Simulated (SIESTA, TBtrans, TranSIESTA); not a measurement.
# Au chain with one bond drawn out by 2.0 Å: electron transport

Aim: the current through Au chain with one bond drawn out by 2.0 Å as the bias grows, with the potential solved under bias. The current runs along the third cell vector; the first and last atoms are layers of the leads.

Calculated with SIESTA 5.4.2, TranSIESTA 5.4.2 and TBtrans 5.4.2; PBE, numerical atomic orbitals (DZP), PseudoDojo norm-conserving files converted to PSML; Green functions with half-infinite leads, in the first sound run; inputs show where later runs differ.

Report form: the programs' logs are mostly left out.

**1. Starting point**

The cell holds 10 atoms: 10 Au. Cell: a = 9.000 Å, b = 9.000 Å, c = 28.000 Å, α = 90.0°, β = 90.0°, γ = 90.0°. Regions: left electrode layer, 3 atoms (3 Au); scattering region, 4 atoms (4 Au); right electrode layer, 3 atoms (3 Au). Vacuum lies along a and b. The structure's axis is c.

As a file:

```xyz
10
Lattice="9.0000 0.0000 0.0000 0.0000 9.0000 0.0000 0.0000 0.0000 28.0000" Properties=species:S:1:pos:R:3
Au    4.5000    4.5000    1.3000
Au    4.5000    4.5000    3.9000
Au    4.5000    4.5000    6.5000
Au    4.5000    4.5000    9.1000
Au    4.5000    4.5000   11.7000
Au    4.5000    4.5000   16.3000
Au    4.5000    4.5000   18.9000
Au    4.5000    4.5000   21.5000
Au    4.5000    4.5000   24.1000
Au    4.5000    4.5000   26.7000
```

**2. The electrode**

The half-infinite leads enter through self-energies, which come from the Hamiltonian of one bulk principal layer. This run also gives the lead's Fermi level, to which the junction is matched.

Contents of ELEC.fdf:

```
SystemLabel ELEC
NumberOfAtoms 3
NumberOfSpecies 1
%block ChemicalSpeciesLabel
  1 79 Au
%endblock ChemicalSpeciesLabel
LatticeConstant 1.0 Ang
%block LatticeVectors
  9.000000 0.000000 0.000000
  0.000000 9.000000 0.000000
  0.000000 0.000000 7.800000
%endblock LatticeVectors
AtomicCoordinatesFormat Ang
%block AtomicCoordinatesAndAtomicSpecies
  4.500000 4.500000 1.300000 1
  4.500000 4.500000 3.900000 1
  4.500000 4.500000 6.500000 1
%endblock AtomicCoordinatesAndAtomicSpecies
XC.Functional GGA
XC.Authors PBE
PAO.BasisSize DZP
PAO.EnergyShift 0.01 Ry
PAO.SplitNorm 0.15
Mesh.Cutoff 300 Ry
ElectronicTemperature 300 K
Spin non-polarized
MaxSCFIterations 200
SCF.MustConverge true
SCF.DM.Tolerance 0.0001
SCF.H.Tolerance 0.001 eV
SCF.Mixer.Method Pulay
SCF.Mixer.Weight 0.1
SCF.Mixer.History 10
WriteMullikenPop 1
%block kgrid.MonkhorstPack
  1 0 0 0.0
  0 1 0 0.0
  0 0 40 0.0
%endblock kgrid.MonkhorstPack
Diag.ParallelOverK true
TS.HS.Save true
```

Run with:

```sh
$ OMP_NUM_THREADS=1 mpirun -n 4 siesta ELEC.fdf > main.lead.out
```

It took 3.6 s on 4 MPI ranks of Arm Neoverse V1, shared host; peak memory 0.66 GiB.

This step gave:

```yaml
free_energy: -12086.7071 eV
fermi_energy: -5.226 eV
orbitals: 57
largest_coupling_past_the_next_principal_layer: 0 eV
```

SIESTA lists orbital radii in bohr. The longest on the lead's atoms, 6.13 bohr, is 3.24 Å, so two such orbitals overlap up to 6.49 Å; the nearest atoms of layers two apart are 10.40 Å apart. The projectors of the pseudopotentials let the Hamiltonian reach a little farther than the overlap.

A principal layer may touch only the next one. The stored Hamiltonian has no element past the next layer.

**3. Self-consistent junction, 0 V, case first run**

This step: PBE, numerical atomic orbitals (DZP), PseudoDojo norm-conserving files converted to PSML; open system by non-equilibrium Green functions (TranSIESTA 5.4.2).

Now the junction itself. A periodic cycle gives a start, then the density is found from Green functions with open boundaries, summed on a complex contour that starts below the deepest valence shell.

Contents of DEV.fdf:

```
SystemLabel DEV
NumberOfAtoms 10
NumberOfSpecies 1
%block ChemicalSpeciesLabel
  1 79 Au
%endblock ChemicalSpeciesLabel
LatticeConstant 1.0 Ang
%block LatticeVectors
  9.000000 0.000000 0.000000
  0.000000 9.000000 0.000000
  0.000000 0.000000 28.000000
%endblock LatticeVectors
AtomicCoordinatesFormat Ang
%block AtomicCoordinatesAndAtomicSpecies
  4.500000 4.500000 1.300000 1
  4.500000 4.500000 3.900000 1
  4.500000 4.500000 6.500000 1
  4.500000 4.500000 9.100000 1
  4.500000 4.500000 11.700000 1
  4.500000 4.500000 16.300000 1
  4.500000 4.500000 18.900000 1
  4.500000 4.500000 21.500000 1
  4.500000 4.500000 24.100000 1
  4.500000 4.500000 26.700000 1
%endblock AtomicCoordinatesAndAtomicSpecies
XC.Functional GGA
XC.Authors PBE
PAO.BasisSize DZP
PAO.EnergyShift 0.01 Ry
PAO.SplitNorm 0.15
Mesh.Cutoff 300 Ry
ElectronicTemperature 300 K
Spin non-polarized
MaxSCFIterations 200
SCF.MustConverge true
SCF.DM.Tolerance 0.002
SCF.H.Tolerance 0.03 eV
TS.SCF.DM.Tolerance 0.0001
TS.SCF.H.Tolerance 2.205e-04 Ry
SCF.Mixer.Method Pulay
SCF.Mixer.Weight 0.1
SCF.Mixer.History 10
WriteMullikenPop 1
%block kgrid.MonkhorstPack
  1 0 0 0.0
  0 1 0 0.0
  0 0 6 0.0
%endblock kgrid.MonkhorstPack
%block TS.Elecs
  Left
  Right
%endblock TS.Elecs
%block TS.Elec.Left
  HS ELEC.TSHS
  chemical-potential Left
  semi-inf-direction -A3
  electrode-position 1
  bulk true
  Eta 0.0001 eV
  Out-of-core true
  tbt.Out-of-core false
%endblock TS.Elec.Left
%block TS.Elec.Right
  HS ELEC.TSHS
  chemical-potential Right
  semi-inf-direction +A3
  electrode-position end -1
  bulk true
  Eta 0.0001 eV
  Out-of-core true
  tbt.Out-of-core false
%endblock TS.Elec.Right
%block TS.ChemPots
  Left
  Right
%endblock TS.ChemPots
%block TS.ChemPot.Left
  mu V/2
  contour.eq
    begin
      C-Left
      T-Left
    end
%endblock TS.ChemPot.Left
%block TS.Contour.C-Left
  part circle
  from -130.0 eV + V/2 to -10 kT + V/2
  points 40
  method g-legendre
%endblock TS.Contour.C-Left
%block TS.Contour.T-Left
  part tail
  from prev to inf
  points 10
  method g-fermi
%endblock TS.Contour.T-Left
%block TS.ChemPot.Right
  mu -V/2
  contour.eq
    begin
      C-Right
      T-Right
    end
%endblock TS.ChemPot.Right
%block TS.Contour.C-Right
  part circle
  from -130.0 eV - V/2 to -10 kT - V/2
  points 40
  method g-legendre
%endblock TS.Contour.C-Right
%block TS.Contour.T-Right
  part tail
  from prev to inf
  points 10
  method g-fermi
%endblock TS.Contour.T-Right
TS.Elecs.Neglect.Principal true
TS.Contours.Eq.Pole 2.5 eV
%block TS.Contours.nEq
  neq
%endblock TS.Contours.nEq
%block TS.Contour.nEq.neq
  part line
  from -|V|/2 - 5 kT to |V|/2 + 5 kT
  delta 0.02 eV
  method mid-rule
%endblock TS.Contour.nEq.neq
SaveElectrostaticPotential true
DM.UseSaveDM true
SolutionMethod transiesta
TS.Voltage 0 eV
TS.SCF.dQ.Converge false
TS.Contours.nEq.Eta 0.005 eV
```

Run with:

```sh
$ OMP_NUM_THREADS=1 mpirun -n 4 siesta DEV.fdf > main.scf0.out
```

Elapsed: 20 s, on 4 MPI ranks; peak memory 0.97 GiB.

Numbers from this step:

```
orbitals                         : 190
excess charge of the open region : 0.0116 e
```

The open region is not held to a fixed charge; it ends 0.012 electron over neutrality, which is small.

**4. Transmission at zero bias, case first run**

This step: PBE, numerical atomic orbitals (DZP), PseudoDojo norm-conserving files converted to PSML; open system by non-equilibrium Green functions (TBtrans 5.4.2).

With the Hamiltonian fixed, the transmission follows on an energy grid along the real axis; no further self-consistency is needed.

Contents of TBT.fdf:

```
TS.Voltage 0 eV
%block TBT.k
  1 0 0 0.0
  0 1 0 0.0
  0 0 1 0.0
%endblock TBT.k
%block TBT.Contour.line
  from -2.0125 eV to 2.0125 eV
  delta 0.025 eV
  method mid-rule
%endblock TBT.Contour.line
TBT.T.Bulk true
TBT.DOS.Gf true
TBT.T.Eig 3
TBT.Elecs.Eta 0.0001 eV
TBT.DOS.A true
TBT.Current.Orb true
%include DEV.fdf
```

Run with:

```sh
$ OMP_NUM_THREADS=1 mpirun -n 4 tbtrans TBT.fdf > main.tbt0.out
```

The job ended after 1.6 s (4 MPI ranks; peak memory 0.18 GiB).

Numbers from this step:

```
transmission at the Fermi level : 0.1108
open channels of the lead       : 0.9996
conductance                     : 0.1153 G₀
thermopower                     : 16.56 μV/K
```

One spin. Table of transmission by energy, zero at the Fermi level:

```
energy (eV)  transmission
     -2.000       0.00703
     -1.900       0.00721
     -1.800       0.00728
     -1.700       0.00722
     -1.600       0.00704
     -1.500       0.00672
     -1.400       0.00627
     -1.300       0.00568
     -1.200       0.00494
     -1.100       0.00403
     -1.000       0.00579
     -0.900        0.0114
     -0.800        0.0203
     -0.700        0.0372
     -0.600        0.0658
     -0.500        0.0988
     -0.400         0.124
     -0.300         0.139
     -0.200         0.154
     -0.125         0.528
     -0.100         0.133
      0.000         0.111
      0.100         0.106
      0.200         0.104
      0.300         0.103
      0.400         0.103
      0.500         0.103
      0.600         0.103
      0.700         0.104
      0.800         0.104
      0.900         0.106
      1.000         0.107
      1.100         0.108
      1.200         0.110
      1.300         0.112
      1.400         0.114
      1.500         0.117
      1.600         0.120
      1.700         0.123
      1.800         0.126
      1.900         0.129
      2.000         0.133
```

Mulliken DOS an atom, one spin over height of the atomic layer and energy from the Fermi level.

Ten even steps from '0' (0.0 states/eV) to '9' (9.6 states/eV), each cell a mean:
```
0000
0000
0000
0000
0000
0000
0000
0000
0000
0000
0000
3113
2112
1111
1111
2992
2332
0110
0110
0110
0110
1111
```
Columns: height of the atomic layer (Å) from 9.1 to 18.9 (not evenly spaced); rows upwards: energy from the Fermi level (eV) from -2 to 2.

One spin. Table of open channels of the lead by energy, zero at the Fermi level:

energy (eV), open channels of the lead and a bar from the least value:
```
   -2.000       3.00 ############
   -1.900       3.00 ############
   -1.800       3.00 ############
   -1.700       3.00 ############
   -1.600       3.00 ############
   -1.500       3.00 ############
   -1.400       3.00 ############
   -1.300       3.00 ############
   -1.200       3.00 ############
   -1.100       4.99 ########################
   -1.000       5.99 ##############################
   -0.900       5.99 ##############################
   -0.800       5.99 ##############################
   -0.700       4.00 ##################
   -0.600       4.00 ##################
   -0.500       4.00 ##################
   -0.400       4.00 ##################
   -0.300       4.00 ##################
   -0.200       4.00 ##################
   -0.100       3.00 ############
    0.000       1.00 
    0.100       1.00 
    0.200       1.00 
    0.300       1.00 
    0.400       1.00 
    0.500       1.00 
    0.600       1.00 
    0.700       1.00 
    0.800       1.00 
    0.900       1.00 
    1.000       1.00 
    1.100       1.00 
    1.200       1.00 
    1.300       1.00 
    1.400       1.00 
    1.500       1.00 
    1.600       1.00 
    1.700       1.00 
    1.800       1.00 
    1.900       1.00 
    2.000       1.00
```

Eigenchannel transmission against energy, zero at the Fermi level:

```csv
energy (eV),channel 1,channel 2,channel 3
-2.000,0.00699,2.3e-5,2.3e-5
-1.800,0.00723,2.1e-5,2.1e-5
-1.600,0.00702,7.6e-6,7.6e-6
-1.400,0.00627,8.0e-10,8.0e-10
-1.200,0.00492,7.4e-6,7.4e-6
-1.000,0.00538,3.5e-4,2.6e-5
-0.800,0.0177,0.00250,5.3e-5
-0.600,0.0634,0.00221,9.7e-5
-0.400,0.122,0.00134,1.8e-4
-0.200,0.152,0.00160,4.0e-4
0.000,0.111,8.3e-10,8.3e-10
0.200,0.104,5.3e-13,5.3e-13
0.400,0.103,4.4e-14,4.4e-14
0.600,0.103,9.2e-15,9.2e-15
0.800,0.104,3.0e-15,3.0e-15
1.000,0.107,1.3e-15,1.3e-15
1.200,0.110,7.1e-16,7.1e-16
1.400,0.114,4.5e-16,4.4e-16
1.600,0.120,3.2e-16,3.2e-16
1.800,0.126,4.1e-16,2.6e-16
2.000,0.133,4.2e-16,2.3e-16
```

The conductance is 0.115 G0. The thermopower is positive, since T(E) falls through the Fermi level. By hand: With G0 = 2e²/h = 77.48 µS, G = 0.115 × 77.48 µS = 8.94 µS, a resistance of 112 kΩ.

**5. Self-consistent junction under bias, bias 0.25 V**

This step: PBE, numerical atomic orbitals (DZP), PseudoDojo norm-conserving files converted to PSML; open system by non-equilibrium Green functions (TranSIESTA 5.4.2).

The lower lead's level is set to +0.125 eV and the upper one's to -0.125 eV. The run starts from the density of the voltage before, since a large jump in bias often fails to converge.

DEV.fdf: that of step 3 with these lines changed.

```diff
@@ -33,3 +33,3 @@
 Spin non-polarized
-MaxSCFIterations 200
+MaxSCFIterations 120
 SCF.MustConverge true
@@ -38,6 +38,6 @@
 TS.SCF.DM.Tolerance 0.0001
-TS.SCF.H.Tolerance 2.205e-04 Ry
+TS.SCF.H.Tolerance 3.675e-04 Ry
 SCF.Mixer.Method Pulay
 SCF.Mixer.Weight 0.1
-SCF.Mixer.History 10
+SCF.Mixer.History 4
 WriteMullikenPop 1
@@ -130,3 +130,3 @@
 SolutionMethod transiesta
-TS.Voltage 0 eV
+TS.Voltage 0.25 eV
 TS.SCF.dQ.Converge false
```

Run with:

```sh
$ OMP_NUM_THREADS=1 mpirun -n 4 siesta DEV.fdf > main.scf0.25.out
```

It took 11 s on 4 MPI ranks; peak memory 0.95 GiB.

This step gave:

```yaml
excess_charge_of_the_open_region: 0.0114 e
```

Electrostatic, mean over the points within 1.5 Å of the atoms' projections. Potential energy less that at 0 V, bias 0.25 V against z:

z (Å), potential energy less that at 0 V, bias 0.25 V (eV) and a bar from the least value:
```
        0      0.125 ##############################
        1      0.122 ##############################
        2      0.119 #############################
        3      0.116 #############################
        4      0.114 #############################
        5      0.113 #############################
        6      0.114 #############################
        7      0.120 #############################
        8      0.112 ############################
        9      0.083 #########################
       10      0.096 ###########################
       11      0.116 #############################
       12      0.125 ##############################
       13      0.076 ########################
       14     -0.003 ###############
       15     -0.082 #####
       16     -0.126 
       17     -0.119 #
       18     -0.106 ##
       19     -0.101 ###
       20     -0.115 #
       21     -0.118 #
       22     -0.114 #
       23     -0.113 ##
       24     -0.114 #
       25     -0.117 #
       26     -0.120 #
       27     -0.123
```

The open region is not held to a fixed charge; it ends 0.011 electron over neutrality, which is small.

**6. Transmission and current under bias, bias 0.25 V**

This step: PBE, numerical atomic orbitals (DZP), PseudoDojo norm-conserving files converted to PSML; open system by non-equilibrium Green functions (TBtrans 5.4.2).

The transmission is formed anew from the Hamiltonian under bias, and the current is its integral weighted by the difference of the leads' Fermi functions.

TBT.fdf: that of step 4 with these lines changed.

```diff
@@ -1,2 +1,2 @@
-TS.Voltage 0 eV
+TS.Voltage 0.25 eV
 %block TBT.k
```

Run with:

```sh
$ OMP_NUM_THREADS=1 mpirun -n 4 tbtrans TBT.fdf > main.tbt0.25.out
```

The job ended after 1.6 s (4 MPI ranks; peak memory 0.19 GiB).

This step gave:

```yaml
transmission_at_the_fermi_level: 0.1515
current: 2.35e-6 A, both spins
```

One spin; bias 0.25 V. Table of transmission by energy, zero at the mean Fermi level:

energy (eV), transmission and a bar:
```
   -2.000      0.007 
   -1.800      0.007 
   -1.600      0.007 
   -1.400      0.006 
   -1.200      0.005 
   -1.000      0.008 
   -0.800      0.024 #
   -0.600      0.065 ####
   -0.400      0.118 ########
   -0.250      0.406 ##############################
   -0.200      0.126 #########
    0.000      0.152 ###########
    0.200      0.105 #######
    0.400      0.104 #######
    0.600      0.104 #######
    0.800      0.105 ########
    1.000      0.107 ########
    1.200      0.111 ########
    1.400      0.115 ########
    1.600      0.120 #########
    1.800      0.126 #########
    2.000      0.133 ##########
```

The current is 2.35 μA for both spins, so I/V is 0.122 G0. TBtrans prints one spin, half of that. By hand: Landauer's sum over the window from -0.125 to 0.125 eV: T at five even points is 0.123, 0.126, 0.152, 0.110, 0.107, Simpson's rule gives a mean of 0.123, and I ≈ 77.48 µS × 0.123 × 0.25 V = 2.38 μA, with sharp Fermi edges.

**7. The open system under bias, bias 0.5 V**

This step: PBE, numerical atomic orbitals (DZP), PseudoDojo norm-conserving files converted to PSML; open system by non-equilibrium Green functions (TranSIESTA 5.4.2).

The bias moves on to 0.5 V from the last converged density.

DEV.fdf: that of step 5 with these lines changed.

```diff
@@ -130,3 +130,3 @@
 SolutionMethod transiesta
-TS.Voltage 0.25 eV
+TS.Voltage 0.5 eV
 TS.SCF.dQ.Converge false
```

Run with:

```sh
$ OMP_NUM_THREADS=1 mpirun -n 4 siesta DEV.fdf > main.scf0.5.out
```

Elapsed: 11 s, on 4 MPI ranks; peak memory 0.96 GiB.

Electrostatic, mean over the points within 1.5 Å of the atoms' projections. Table of potential energy less that at 0 V, bias 0.5 V by z:

| z (Å) | potential energy less that at 0 V, bias 0.5 V (eV) |
| --- | --- |
| 0 | 0.250 |
| 1 | 0.244 |
| 2 | 0.238 |
| 3 | 0.233 |
| 4 | 0.228 |
| 5 | 0.225 |
| 6 | 0.226 |
| 7 | 0.237 |
| 8 | 0.228 |
| 9 | 0.194 |
| 10 | 0.203 |
| 11 | 0.235 |
| 12 | 0.249 |
| 13 | 0.155 |
| 14 | -0.00770 |
| 15 | -0.167 |
| 16 | -0.254 |
| 17 | -0.239 |
| 18 | -0.215 |
| 19 | -0.213 |
| 20 | -0.233 |
| 21 | -0.237 |
| 22 | -0.228 |
| 23 | -0.227 |
| 24 | -0.230 |
| 25 | -0.235 |
| 26 | -0.240 |
| 27 | -0.246 |

The open region is not held to a fixed charge; it ends 0.011 electron over neutrality, which is small.

**8. Transmission and current under bias, bias 0.5 V**

This step: PBE, numerical atomic orbitals (DZP), PseudoDojo norm-conserving files converted to PSML; open system by non-equilibrium Green functions (TBtrans 5.4.2).

TBT.fdf: that of step 6 with these lines changed.

```diff
@@ -1,2 +1,2 @@
-TS.Voltage 0.25 eV
+TS.Voltage 0.5 eV
 %block TBT.k
```

Run with:

```sh
$ OMP_NUM_THREADS=1 mpirun -n 4 tbtrans TBT.fdf > main.tbt0.5.out
```

Wall time 1.6 s (4 MPI ranks); peak memory 0.19 GiB.

One spin; bias 0.5 V. The transmission by energy, zero at the mean Fermi level:

| energy (eV) | transmission |
| --- | --- |
| -2.000 | 0.00672 |
| -1.800 | 0.00690 |
| -1.600 | 0.00658 |
| -1.400 | 0.00568 |
| -1.200 | 0.00649 |
| -1.000 | 0.0139 |
| -0.800 | 0.0277 |
| -0.600 | 0.0567 |
| -0.400 | 0.119 |
| -0.375 | 0.207 |
| -0.200 | 0.109 |
| 0.000 | 0.117 |
| 0.125 | 0.137 |
| 0.200 | 0.108 |
| 0.400 | 0.105 |
| 0.600 | 0.105 |
| 0.800 | 0.106 |
| 1.000 | 0.108 |
| 1.200 | 0.111 |
| 1.400 | 0.115 |
| 1.600 | 0.120 |
| 1.800 | 0.127 |
| 2.000 | 0.134 |

The current is 4.44 μA for both spins, so I/V is 0.114 G0. TBtrans prints one spin, half of that.

**9. Self-consistent junction under bias, bias 0.75 V**

This step: PBE, numerical atomic orbitals (DZP), PseudoDojo norm-conserving files converted to PSML; open system by non-equilibrium Green functions (TranSIESTA 5.4.2).

The bias moves on to 0.75 V from the last converged density.

DEV.fdf: that of step 7 with these lines changed.

```diff
@@ -130,3 +130,3 @@
 SolutionMethod transiesta
-TS.Voltage 0.5 eV
+TS.Voltage 0.75 eV
 TS.SCF.dQ.Converge false
```

Run with:

```sh
$ OMP_NUM_THREADS=1 mpirun -n 4 siesta DEV.fdf > main.scf0.75.out
```

It took 11 s on 4 MPI ranks; peak memory 0.95 GiB.

Electrostatic, mean over the points within 1.5 Å of the atoms' projections. The potential energy less that at 0 V, bias 0.75 V by z:

```csv
z (Å),"potential energy less that at 0 V, bias 0.75 V (eV)"
0,0.375
1,0.366
2,0.358
3,0.349
4,0.342
5,0.337
6,0.340
7,0.356
8,0.344
9,0.294
10,0.305
11,0.350
12,0.370
13,0.233
14,-0.0150
15,-0.255
16,-0.385
17,-0.361
18,-0.327
19,-0.327
20,-0.352
21,-0.357
22,-0.344
23,-0.342
24,-0.346
25,-0.353
26,-0.360
27,-0.369
```

The open region is not held to a fixed charge; it ends 0.010 electron over neutrality, which is small.

**10. Transmission and current under bias, bias 0.75 V**

This step: PBE, numerical atomic orbitals (DZP), PseudoDojo norm-conserving files converted to PSML; open system by non-equilibrium Green functions (TBtrans 5.4.2).

TBT.fdf: that of step 8 with these lines changed.

```diff
@@ -1,2 +1,2 @@
-TS.Voltage 0.5 eV
+TS.Voltage 0.75 eV
 %block TBT.k
```

Run with:

```sh
$ OMP_NUM_THREADS=1 mpirun -n 4 tbtrans TBT.fdf > main.tbt0.75.out
```

Run time: 1.6 s. Hardware: 4 MPI ranks; peak memory 0.19 GiB.

One spin; bias 0.75 V. The transmission by energy, zero at the mean Fermi level:

```
energy (eV)  transmission
     -2.000       0.00635
     -1.800       0.00644
     -1.600       0.00600
     -1.400       0.00482
     -1.200       0.00969
     -1.000        0.0234
     -0.800        0.0367
     -0.600        0.0479
     -0.500        0.0818
     -0.400        0.0697
     -0.200        0.0951
      0.000         0.110
      0.200         0.119
      0.250         0.127
      0.400         0.108
      0.600         0.107
      0.800         0.108
      1.000         0.110
      1.200         0.113
      1.400         0.117
      1.600         0.121
      1.800         0.127
      2.000         0.134
```

The current is 6.05 μA for both spins, so I/V is 0.104 G0. TBtrans prints one spin, half of that. By hand: Landauer's sum over the window from -0.375 to 0.375 eV: T at five even points is 0.0723, 0.0964, 0.110, 0.118, 0.109, Simpson's rule gives a mean of 0.105, and I ≈ 77.48 µS × 0.105 × 0.75 V = 6.09 μA, with sharp Fermi edges.

[end of part 1 of 2]

[Logs are printed without paths, hosts, clocks, repeated set-up lines and the standing remarks that a program may print on its own settings, such as how far it seeks lower states.]

[Hosts, paths, dates, database ids (printed as entryN), source tags and the programs' standing remarks are cut or masked in the printed files.]
